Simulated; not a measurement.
Consider NbTe2 (1H sheet).

The cell holds 3 atoms: 1 Nb and 2 Te. Cell: a = 3.693 Å, b = 3.693 Å, c = 31.232 Å, α = 90.0°, β = 90.0°, γ = 120.0°. Vacuum lies along c.

```xyz
3
Lattice="-3.1979 1.8463 0.0000 0.0000 -3.6926 0.0000 0.0000 0.0000 31.2316" Properties=species:S:1:pos:R:3
Nb    0.0000    0.0000    9.6721
Te   -1.0660   -1.8463   11.5148
Te   -1.0660   -1.8463    7.8295
```

The structure was relaxed with PBE. The structure was generated from a model, not taken from a measurement. The runs that relaxed it are not among those shown. The program's search for lower electronic states was switched off, so nothing shows that the state found is the lowest. Spin-orbit coupling is left out unless a run names it. PAW set soft_2, made with PBE.

A constrained-RPA run (non-magnetic PBE; Nb d + anion p, bands v7 to c4, 6×6×1 mesh, medium accuracy) builds 11 functions on bands 9.0 eV wide, with 13.0 electrons in the window. The bare on-site interaction is 12.0 eV and the bare J 0.45 eV.

Question: Estimate U, U′ and J.

On the Nb d shell, U = 5.84 eV (49 % of the bare value), U′ = 5.18 eV, J = 0.34 eV.

The parent state is non-magnetic and the interaction static (zero frequency); U depends on the window and the orbitals, so it belongs to this model alone. A window that holds the anion p bands defines a model with explicit ligands; its U belongs to that model and is not the U of DFT+U.

Cost of the run (SCF and constrained RPA, PBE, NbTe2, 3 atoms, k-mesh 6×6×1, cutoff 420 eV, screening k-mesh 6×6×1): 22 min of wall time on 4 threads of Arm Neoverse V1, shared host.

[Paths, hosts, dates, memory and timing lines, banners, echoed tables and standing remarks are left out of the program output.]

[Logs are printed without paths, hosts, clocks, repeated set-up lines and the standing remarks that a program may print on its own settings, such as how far it seeks lower states.]

[Runs of the session that timed out or met a known fault of the program may be left out.]

[Hosts, paths, dates, database ids (printed as entryN), source tags and the programs' standing remarks are cut or masked in the printed files.]
